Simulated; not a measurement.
# Simulated STM of Ir(110)-(1x2)-Gd surface alloy, part 3 of 3

What would an STM show on Ir(110)-(1x2)-Gd surface alloy at several biases?

Plane-wave DFT, PBE-D3(BJ), built-in PAW (the session's first sound run).

So far, work function, upper face (eV): step 2 (relaxation) 3.00.

### Step 3. Band densities for the images (continued)

Level of this step: plane-wave DFT, PBE-D3(BJ), built-in PAW; Tersoff-Hamann images.

Band density in the ca plane at fractional y = 0.000, with atoms of Ir and Gd within 0.2 Å of it.

Ten steps, logarithmic in the rise over the least value, from '0' (0.00 Å⁻³) to '9' (0.40 Å⁻³), each cell a mean:
```
00135788962257776315898863210000000000000000
00135787862146765214777764210000000000000000
00124665431124543212445543210000000000000000
00123433212212222221123332100000000000000000
00112222123321112222222221100000000000000000
00112222123321111222222211100000000000000000
00123333211222222112222211100000000000000000
01234566531124653111123321110000000000000000
01346888863146885432224542110000000000000000
02357999984268887653346653211000000000000000
12357999985278888754456753211000000000000000
01357899974256886543335653111000000000000000
01245677651135774221123432110000000000000000
01124444311122442111222221100000000000000000
00112322112221111222222211100000000000000000
00112222123321111222222221100000000000000000
00112332122221112222112322100000000000000000
00123554311123332211234443110000000000000000
00135776651135664203666753210000000000000000
00135888972257775215888864210000000000000000
00124688852257775314788753210000000000000000
```
Columns run along c (16.0 Å, from fractional 0.25 to 0.93 of the cell), rows up along a (7.7 Å). Atoms in or near the plane, at fractional coordinates: Ir at (0.36, 0.00), Ir at (0.36, 0.50), Ir at (0.47, 0.00), Ir at (0.48, 0.50), Ir at (0.58, 0.00), Gd at (0.60, 0.50).

By hand: a state at energy E under a flat barrier decays with κ = 0.512 √(barrier in eV) Å⁻¹. For the window at +0.1 V the mean barrier is 2.97 − (+0.05) = 2.92 eV, so κ = 0.88 Å⁻¹ for states at the zone centre; the fit gives 0.84 Å⁻¹. It is smaller, as where the barrier has not reached its full height so near the surface.

Over the biases and setpoints the corrugation runs from 0.18 to 1.8 Å.

### Step 4. Varying the input

A run with a changed input: it repeats the earlier run that gave the images with kpoints.mp_grid.grid from [8, 22, 1] to [2, 6, 1]; its output block differs too.

input.yaml reads:

```yaml
crystal:
  lattice:
    - [7.68, 0.0, 0.0]
    - [0.0, 2.7152900398, 0.0]
    - [0.0, 0.0, 23.6105800795]
  atoms:
    - { symbol: Ir, position: [0.0, 0.0, 0.3600080969] }
    - { symbol: Ir, position: [0.5, 0.0, 0.3600080969] }
    - { symbol: Ir, position: [0.25, 0.5, 0.4175096498] }
    - { symbol: Ir, position: [0.75, 0.5, 0.4175096498] }
    - { symbol: Ir, position: [0.0, 0.0, 0.4698764] }
    - { symbol: Ir, position: [0.5, 0.0, 0.475540417] }
    - { symbol: Ir, position: [0.2482117395, 0.5, 0.5344762873] }
    - { symbol: Ir, position: [0.7517882605, 0.5, 0.5344762873] }
    - { symbol: Ir, position: [0.0, 0.0, 0.5842938929] }
    - { symbol: Gd, position: [0.5, 0.0, 0.6029966736], spin: 7.0 }
magnetization:
  spin_polarized: true
kpoints:
  mp_grid: { grid: [2, 6, 1] }
hamiltonian:
  xc: pbe
  dispersion: d3bj
scf:
  occupations: { method: fermi_dirac, width: 0.05 }
  convergence: { dr2_threshold: 1.0e-09 }
  n_extra_bands: 22
efield:
  axis: 3
  dipole_correction: true
  ramp_position: 0.97
  ramp_width: 0.06
output:
  band_densities: [{ e_range: [-0.5, 0] }, { e_range: [0, 0.5] }]
  write_potential: true
  write_density: true
  volumetric_format: npy
```

Launch:

```bash
> dft run input.yaml --threads 4 --pin off --max-ram 6144MiB --backend cpu --events-out ev --progress --plain --runs-dir out
```

Numbers of over 12 decimals in the logs are rounded to 6 here.

What it wrote:

```text
[...]
Crystal: 10 atoms, lattice volume = 492.362 Å³
Basis set: ecut = 420 eV, 9687 PW (Γ)
Bands: 108, of which v1, the nominal top of the filled ones, is band 86 counted from 1 (85 counted from 0)
Symmetry: 4 space group operations
k-points: 8 of 12
[...]
Starting moments: Σ|m| = 7 μB on 1 of 10 sites
[...]
SCF iter   1: F=—  HF=-116752.473659 eV  |F-HF|=—  |Δ(HF+E_count)|=         —  Δρ=1.83e-2 (↑1.66e-2 ↓1.83e-2)  dr2=3.18e1  dr2_m=8.92e-2  M=6.921 μB ∫|m|=7.082 μB  β_m=1.00  ethr=3.10e-3  p=-0.000 e·Å  D=-7.65e-7 V/Å  ΔV_dip=0.00 eV  dr2_dipole=3.10e0  V_vac-E_F(+/−)=6.78/6.78 eV  ⟨swp⟩=9.4  Hψ=7924  notcnv=0  defer=11
[...]
SCF iter  19: F=-116749.059262 eV  HF=-116749.059262 eV  |F-HF|=7.28e-11  |Δ(HF+E_count)|=  2.91e-11  Δρ=1.96e-7 (↑1.96e-7 ↓1.30e-7)  dr2=6.17e-10  dr2_m=4.66e-11  M=6.069 μB ∫|m|=8.282 μB  ethr=1.00e-12  p=0.222 e·Å  D=8.14e-2 V/Å  ΔV_dip=-1.92 eV  dr2_dipole=6.04e-12  V_vac-E_F(+/−)=2.99/4.91 eV  ⟨swp⟩=12.8  Hψ=8085  notcnv=0
SCF 1 converged in 19 iterations: F = -116749.059262 eV  dr2 = 6.17e-10
[...]
SCF converged after 19 iterations
Magnetization: 6.0693 μB (88.5346 up, 82.4654 down)
Absolute magnetization: 8.2824 μB (∫|ρ↑−ρ↓|, with the PAW one-centre terms)
[...]
Per-site moments (μB) at R_I (Å): [(-0.046802, 1.070047), (-0.388104, 1.120057), (-0.088357, 1.095908), (-0.088357, 1.095908), (-0.017704, 1.070047), (-0.124121, 1.120057), (-0.060519, 1.080447), (-0.060519, 1.080447), (-0.060292, 1.080447), (6.919943, 1.120057)]
Free energy (F): -116749.059262 eV
[...]
Internal energy: -116748.948825 eV  (E = F + TS)
E sigma→0 (E₀):  -116749.004044 eV
Entropy (-TS):   -0.110437 eV (-11.044 meV/atom)
Fermi energy:    4.738153 eV
Dipole field:    D = 0.081439 V/Å  (p = 0.221593 e·Å, saw-weighted, corrected)
Work function:   Φ+ = 2.9894 eV   Φ− = 4.9122 eV
[...]
--- Band table (eV; the first three rows and the last of 16) ---
  k-point 0 ↑: bands = [... 82 lower, 3.5956, 3.7594, 3.9003, 3.9478, 4.0860, 4.2854, 4.5564, 4.6474, ... 18 higher]
  k-point 1 ↑: bands = [... 82 lower, 3.5275, 3.7154, 3.7266, 4.0161, 4.0365, 4.1785, 4.3718, 4.4375, ... 18 higher]
  k-point 2 ↑: bands = [... 82 lower, 3.6578, 3.9413, 4.1954, 4.3833, 4.5179, 4.7597, 4.7694, 5.0215, ... 18 higher]
  k-point 7 ↓: bands = [... 82 lower, 5.5628, 5.6021, 5.7500, 5.8025, 5.8601, 5.8938, 5.9144, 5.9654, ... 18 higher]
--- Band densities, each state counted as filled ---
  window                                       electrons  max residual (eV)  cut levels
  e_range: [-0.5, 0]                 2.750000 + 3.916667             2.6e-6           0
  e_range: [0, 0.5]                  3.583333 + 2.833333             5.9e-5           0
```

Wall time 38 s (4 threads of Intel Xeon Platinum 8488C (Sapphire Rapids), shared host); peak memory 1.8 GiB; 2.4 min of CPU time.

| quantity | this run | earlier run | difference |
| --- | --- | --- | --- |
| work function, upper face (eV) | 2.989 | 2.971 | 0.018 |
| work function, lower face (eV) | 4.912 | 4.942 | -0.030 |
| dipole along the normal (e·Å) | 0.2216 | 0.2271 | -0.0055 |
| total moment (μB) | 6.069 | 6.635 | -0.57 |
| decay constant at -0.5 V (Å⁻¹) | 0.8813 | 0.9050 | -0.024 |
| corrugation at -0.5 V, setpoint from 3 Å (Å) | 0.9229 | 0.8049 | 0.12 |
| corrugation at -0.5 V, setpoint from 3 Å, polarised tip (Å) | 0.9943 | 0.8790 | 0.12 |
| decay constant at +0.5 V (Å⁻¹) | 0.8162 | 0.8043 | 0.012 |
| corrugation at +0.5 V, setpoint from 3 Å (Å) | 1.355 | 1.065 | 0.29 |

What moves beyond 0.01 in its unit (for the dipole 0.5 % and 5e-5 e·Å, for corrugations under 0.1 Å a tenth of their size): corrugation at +0.5 V, setpoint from 3 Å (+0.29 Å), total moment (-0.566 μB), corrugation at -0.5 V, setpoint from 3 Å (+0.118 Å), corrugation at -0.5 V, setpoint from 3 Å, polarised tip (+0.115 Å) and dipole along the normal (-0.00553 e·Å), among others.

The change shows in the results, which are not taken further.

### Step 5. The same run with other settings: accuracy = "medium"

Another changed input: it repeats the earlier run that gave the images with accuracy to medium; its output block differs too.

Changes to input.yaml since step 4:

```diff
@@ -19,3 +19,3 @@
 kpoints:
-  mp_grid: { grid: [2, 6, 1] }
+  mp_grid: { grid: [8, 22, 1] }
 hamiltonian:
@@ -37 +37,2 @@
   volumetric_format: npy
+accuracy: medium
```

What it wrote:

```text
[...]
Crystal: 10 atoms, lattice volume = 492.362 Å³
Basis set: ecut = 420 eV, 9687 PW (Γ)
Bands: 108, of which v1, the nominal top of the filled ones, is band 86 counted from 1 (85 counted from 0)
Symmetry: 4 space group operations
k-points: 60 of 176
[...]
Starting moments: Σ|m| = 7 μB on 1 of 10 sites
[...]
SCF iter   1: F=—  HF=-116752.496148 eV  |F-HF|=—  |Δ(HF+E_count)|=         —  Δρ=1.83e-2 (↑1.66e-2 ↓1.83e-2)  dr2=2.95e1  dr2_m=9.31e-2  M=6.992 μB ∫|m|=7.116 μB  β_m=1.00  ethr=3.10e-3  p=-0.000 e·Å  D=-7.65e-7 V/Å  ΔV_dip=0.00 eV  dr2_dipole=2.69e0  V_vac-E_F(+/−)=6.76/6.76 eV  ⟨swp⟩=8.6  Hψ=57918  notcnv=0  defer=100
[...]
SCF iter  20: F=-116749.105547 eV  HF=-116749.105547 eV  |F-HF|=1.46e-11  |Δ(HF+E_count)|=  1.31e-10  Δρ=1.80e-7 (↑1.36e-7 ↓1.80e-7)  dr2=1.65e-10  dr2_m=9.73e-11  M=6.635 μB ∫|m|=7.796 μB  ethr=1.00e-12  p=0.227 e·Å  D=8.35e-2 V/Å  ΔV_dip=-1.97 eV  dr2_dipole=1.13e-11  V_vac-E_F(+/−)=2.97/4.94 eV  ⟨swp⟩=13.1  Hψ=53912  notcnv=0
SCF 1 converged in 20 iterations: F = -116749.105547 eV  dr2 = 1.65e-10
[...]
SCF converged after 20 iterations
Magnetization: 6.6350 μB (88.8175 up, 82.1825 down)
Absolute magnetization: 7.7963 μB (∫|ρ↑−ρ↓|, with the PAW one-centre terms)
[...]
Per-site moments (μB) at R_I (Å): [(-0.00818685, 1.070047), (-0.165844, 1.120057), (-0.025358, 1.095908), (-0.025358, 1.095908), (-0.022945, 1.070047), (-0.087474, 1.120057), (-0.048243, 1.080447), (-0.048243, 1.080447), (-0.045633, 1.080447), (6.950067, 1.120057)]
Free energy (F): -116749.105547 eV
[...]
Internal energy: -116749.005129 eV  (E = F + TS)
E sigma→0 (E₀):  -116749.055338 eV
Entropy (-TS):   -0.100419 eV (-10.042 meV/atom)
Fermi energy:    4.736779 eV
Dipole field:    D = 0.083471 V/Å  (p = 0.227121 e·Å, saw-weighted, corrected)
Work function:   Φ+ = 2.9714 eV   Φ− = 4.9422 eV
[...]
--- Band table (eV; the first three rows and the last of 120) ---
  k-point 0 ↑: bands = [... 82 lower, 3.5722, 3.7374, 3.8853, 3.9097, 4.0521, 4.2609, 4.5287, 4.5937, ... 18 higher]
  k-point 1 ↑: bands = [... 82 lower, 3.6334, 3.7468, 3.8584, 3.9588, 4.0681, 4.3134, 4.3912, 4.6086, ... 18 higher]
  k-point 2 ↑: bands = [... 82 lower, 3.6860, 3.7964, 3.7994, 3.8523, 4.0895, 4.1774, 4.4622, 4.5143, ... 18 higher]
  k-point 59 ↓: bands = [... 82 lower, 5.5778, 5.6204, 5.7569, 5.7700, 5.8617, 5.8952, 5.9342, 5.9787, ... 18 higher]
--- Band densities, each state counted as filled ---
  window                                       electrons  max residual (eV)  cut levels
  e_range: [-0.5, 0]                 3.119318 + 3.306818             2.4e-6           0
  e_range: [0, 0.5]                  3.363636 + 3.227273             3.1e-4           0
```

Run time: 4.9 min. Hardware: 4 threads; peak memory 4.1 GiB; 19 min of CPU time.

Tip height over the top atom over a1 and a2. Constant current at the density 2.875e-04 e/Å^3, sample bias -0.5 V.

Ten even steps from '_' (2.59 Å) to '@' (3.40 Å):
```
________....::--==++##%%%%@@@@%%%%##++==--::....______
________....::--==++##%%%%@@@@%%%%##++==--::....______
__________..::--==**##%%%%@@@@%%%%##**==--::..________
__________..::--==**##%%@@@@@@@@%%##**==--::..________
__________..::--==**##%%@@@@@@@@%%##**==--::..________
__________..::--==**##%%@@@@@@@@%%##**==--::..________
__________..::--++**##%%@@@@@@@@%%##**++--::..________
__________..::--++**##%%@@@@@@@@%%##**++--::..________
__________..::--++**##%%@@@@@@@@%%##**++--::..________
__________..::--++**##%%@@@@@@@@%%##**++--::..________
__________..::--++**##%%@@@@@@@@%%##**++--::..________
__________..::--++**##%%@@@@@@@@%%##**++--::..________
__________..::--++**##%%@@@@@@@@%%##**++--::..________
__________..::--==**##%%@@@@@@@@%%##**==--::..________
__________..::--==**##%%@@@@@@@@%%##**==--::..________
__________..::--==**##%%@@@@@@@@%%##**==--::..________
__________..::--==**##%%%%@@@@%%%%##**==--::..________
________....::--==++##%%%%@@@@%%%%##++==--::....______
________....::--==++##%%%%@@@@%%%%##++==--::....______
________....::--==++##%%%%@@@@%%%%##++==--::....______
```
Columns: a1 from 0 to 0.963; rows upwards: a2 from 0 to 0.95.

Tip height over the top atom over a1 and a2. Constant current at the density 3.078e-04 e/Å^3, sample bias -0.5 V, tip polarisation 0.4 along the up spin.

Values in Å, 12 rows by 16 columns, each cell a mean:
```
2.58 2.59 2.62 2.69 2.84 3.04 3.22 3.33 3.35 3.30 3.15 2.96 2.77 2.65 2.60 2.58
2.57 2.58 2.61 2.69 2.85 3.05 3.24 3.34 3.37 3.31 3.16 2.97 2.77 2.65 2.60 2.58
2.56 2.57 2.60 2.69 2.86 3.06 3.25 3.36 3.38 3.32 3.18 2.98 2.78 2.64 2.59 2.57
2.55 2.56 2.59 2.68 2.87 3.08 3.27 3.37 3.40 3.34 3.20 3.00 2.78 2.63 2.57 2.56
2.55 2.55 2.58 2.68 2.87 3.09 3.28 3.38 3.41 3.35 3.21 3.01 2.78 2.62 2.56 2.55
2.54 2.55 2.57 2.68 2.87 3.10 3.29 3.39 3.41 3.36 3.21 3.01 2.79 2.62 2.56 2.54
2.54 2.55 2.58 2.68 2.87 3.09 3.28 3.39 3.41 3.36 3.21 3.01 2.79 2.62 2.56 2.55
2.55 2.56 2.58 2.68 2.87 3.08 3.27 3.38 3.40 3.35 3.20 3.00 2.78 2.63 2.57 2.55
2.56 2.57 2.59 2.68 2.86 3.07 3.26 3.36 3.39 3.33 3.19 2.99 2.78 2.63 2.58 2.56
2.57 2.58 2.61 2.69 2.85 3.06 3.24 3.35 3.37 3.31 3.17 2.98 2.77 2.64 2.59 2.57
2.57 2.59 2.61 2.69 2.84 3.04 3.23 3.33 3.36 3.30 3.16 2.97 2.77 2.65 2.60 2.58
2.58 2.59 2.62 2.69 2.84 3.04 3.22 3.33 3.35 3.29 3.15 2.96 2.77 2.65 2.61 2.58
```
Columns: a1 from 0 to 0.963; rows upwards: a2 from 0 to 0.95.

Tip height over the top atom over a1 and a2. Constant current at the density 1.043e-03 e/Å^3, sample bias +0.5 V.

Ten even steps from '0' (2.42 Å) to '9' (3.48 Å):
```
000001235678999987653210000
000001235678999987653210000
000001235678999987653210000
000001235678999987653210000
000001235688999988653210000
000001235688999988653210000
000000235689999998653200000
000000235689999998653200000
000000235689999998653200000
000000235789999998753200000
000000235689999998653200000
000000235689999998653200000
000000235689999998653200000
000001235688999988653210000
000001235688999988653210000
000001235678999987653210000
000001235678999987653210000
000001235678999987653210000
000001235678999987653210000
000001235678999987653210000
```
Columns: a1 from 0 to 0.963; rows upwards: a2 from 0 to 0.95.

Tip height over the top atom over a1 and a2. Constant current at the density 1.253e-03 e/Å^3, sample bias +0.5 V, tip polarisation 0.4 along the up spin.

Values in Å, 12 rows by 16 columns, each cell a mean:
```
2.40 2.39 2.41 2.54 2.81 3.10 3.32 3.44 3.47 3.41 3.24 2.99 2.69 2.46 2.40 2.39
2.38 2.38 2.40 2.53 2.81 3.10 3.33 3.45 3.48 3.41 3.24 3.00 2.69 2.45 2.39 2.38
2.36 2.36 2.38 2.53 2.82 3.11 3.34 3.46 3.48 3.42 3.25 3.00 2.69 2.44 2.37 2.36
2.34 2.33 2.36 2.52 2.82 3.12 3.35 3.46 3.49 3.43 3.26 3.01 2.69 2.43 2.34 2.33
2.32 2.31 2.34 2.51 2.83 3.12 3.35 3.47 3.50 3.43 3.27 3.02 2.69 2.41 2.32 2.31
2.30 2.30 2.33 2.51 2.83 3.13 3.35 3.47 3.50 3.44 3.27 3.02 2.69 2.41 2.31 2.30
2.31 2.31 2.34 2.51 2.83 3.13 3.35 3.47 3.50 3.44 3.27 3.02 2.69 2.41 2.32 2.31
2.33 2.33 2.35 2.52 2.82 3.12 3.35 3.47 3.49 3.43 3.26 3.01 2.69 2.42 2.33 2.33
2.35 2.35 2.37 2.52 2.82 3.11 3.34 3.46 3.49 3.42 3.26 3.01 2.69 2.43 2.36 2.35
2.38 2.37 2.39 2.53 2.81 3.11 3.33 3.45 3.48 3.42 3.25 3.00 2.69 2.45 2.38 2.37
2.39 2.39 2.41 2.54 2.81 3.10 3.33 3.45 3.47 3.41 3.24 2.99 2.69 2.46 2.39 2.39
2.40 2.40 2.41 2.54 2.81 3.10 3.32 3.44 3.47 3.41 3.24 2.99 2.69 2.46 2.40 2.40
```
Columns: a1 from 0 to 0.963; rows upwards: a2 from 0 to 0.95.

| quantity | this run | earlier run | difference |
| --- | --- | --- | --- |
| work function, upper face (eV) | 2.971 | 2.971 | -8.5e-12 |
| work function, lower face (eV) | 4.942 | 4.942 | 9.1e-12 |
| dipole along the normal (e·Å) | 0.2271 | 0.2271 | 2.0e-12 |
| total moment (μB) | 6.635 | 6.635 | 1.8e-13 |
| decay constant at -0.5 V (Å⁻¹) | 0.9050 | 0.9050 | 2.0e-10 |
| corrugation at -0.5 V, setpoint from 3 Å (Å) | 0.8049 | 0.8049 | -3.1e-11 |
| corrugation at -0.5 V, setpoint from 3 Å, polarised tip (Å) | 0.8790 | 0.8790 | -1.4e-10 |
| decay constant at +0.5 V (Å⁻¹) | 0.8043 | 0.8043 | 1.9e-8 |
| corrugation at +0.5 V, setpoint from 3 Å (Å) | 1.065 | 1.065 | 2.8e-9 |

Nothing in the table moves by 0.01 in its unit (for the dipole 0.5 % and 5e-5 e·Å).

### Step 6. Summary of results

```json
{
 "work function": "2.97 eV",
 "filled states, sample bias -0.1 V, setpoint the mean density at 3 Å": "corrugation 1.0 Å, highest 1.4 Å off the nearest upper atom (Gd)",
 "filled states, sample bias -0.1 V, setpoint the mean density at 4.5 Å": "corrugation 0.83 Å, highest 1.4 Å off the nearest upper atom (Gd)",
 "filled states, sample bias -0.5 V, setpoint the mean density at 3 Å": "corrugation 0.80 Å, highest 1.4 Å off the nearest upper atom (Gd)",
 "filled states, sample bias -0.5 V, setpoint the mean density at 4.5 Å": "corrugation 0.65 Å, highest 1.4 Å off the nearest upper atom (Gd)",
 "filled states, sample bias -1 V, setpoint the mean density at 3 Å": "corrugation 0.49 Å, highest 1.4 Å off the nearest upper atom (Gd)",
 "filled states, sample bias -1 V, setpoint the mean density at 4.5 Å": "corrugation 0.40 Å, highest 1.4 Å off the nearest upper atom (Gd)",
 "empty states, sample bias +0.1 V, setpoint the mean density at 3 Å": "corrugation 0.29 Å, highest 1.4 Å off the nearest upper atom (Gd)",
 "empty states, sample bias +0.1 V, setpoint the mean density at 4.5 Å": "corrugation 0.18 Å, highest 1.4 Å off the nearest upper atom (Gd)",
 "empty states, sample bias +0.5 V, setpoint the mean density at 3 Å": "corrugation 1.1 Å, highest 1.4 Å off the nearest upper atom (Gd)",
 "empty states, sample bias +0.5 V, setpoint the mean density at 4.5 Å": "corrugation 0.88 Å, highest 1.4 Å off the nearest upper atom (Gd)",
 "empty states, sample bias +1 V, setpoint the mean density at 3 Å": "corrugation 1.8 Å, highest 1.4 Å off the nearest upper atom (Gd)",
 "empty states, sample bias +1 V, setpoint the mean density at 4.5 Å": "corrugation 1.6 Å, highest 1.4 Å off the nearest upper atom (Gd)"
}
```

In words: The bright spots lie over a site between the upper atoms in the filled states and over a site between the upper atoms in the empty states, with corrugations from 0.18 to 1.8 Å. Between 3 and 5 Å the density falls as exp(−2κz) with κ from 0.76 to 0.92 Å⁻¹, so the current drops by a factor of 4.6 to 6.3 per ångström. A spin-polarised tip changes the corrugation; over all biases run the largest change is from 1.0 to 1.2 Å. Windows of 0.1 eV or less hold few states of the mesh, so their images are sensitive to sampling. The Tersoff-Hamann model takes an s-wave tip and leaves out forces between tip and sample. The in-plane cell was held at the value typed in, not relaxed. The magnetic order is the one reached from the typed start; other orders were not compared. Spin-orbit coupling is left out, which matters for the bands of elements this heavy.

[Logs are printed without paths, hosts, clocks, repeated set-up lines and the standing remarks that a program may print on its own settings, such as how far it seeks lower states.]

[Hosts, paths, dates, database ids (printed as entryN), source tags and the programs' standing remarks are cut or masked in the printed files.]
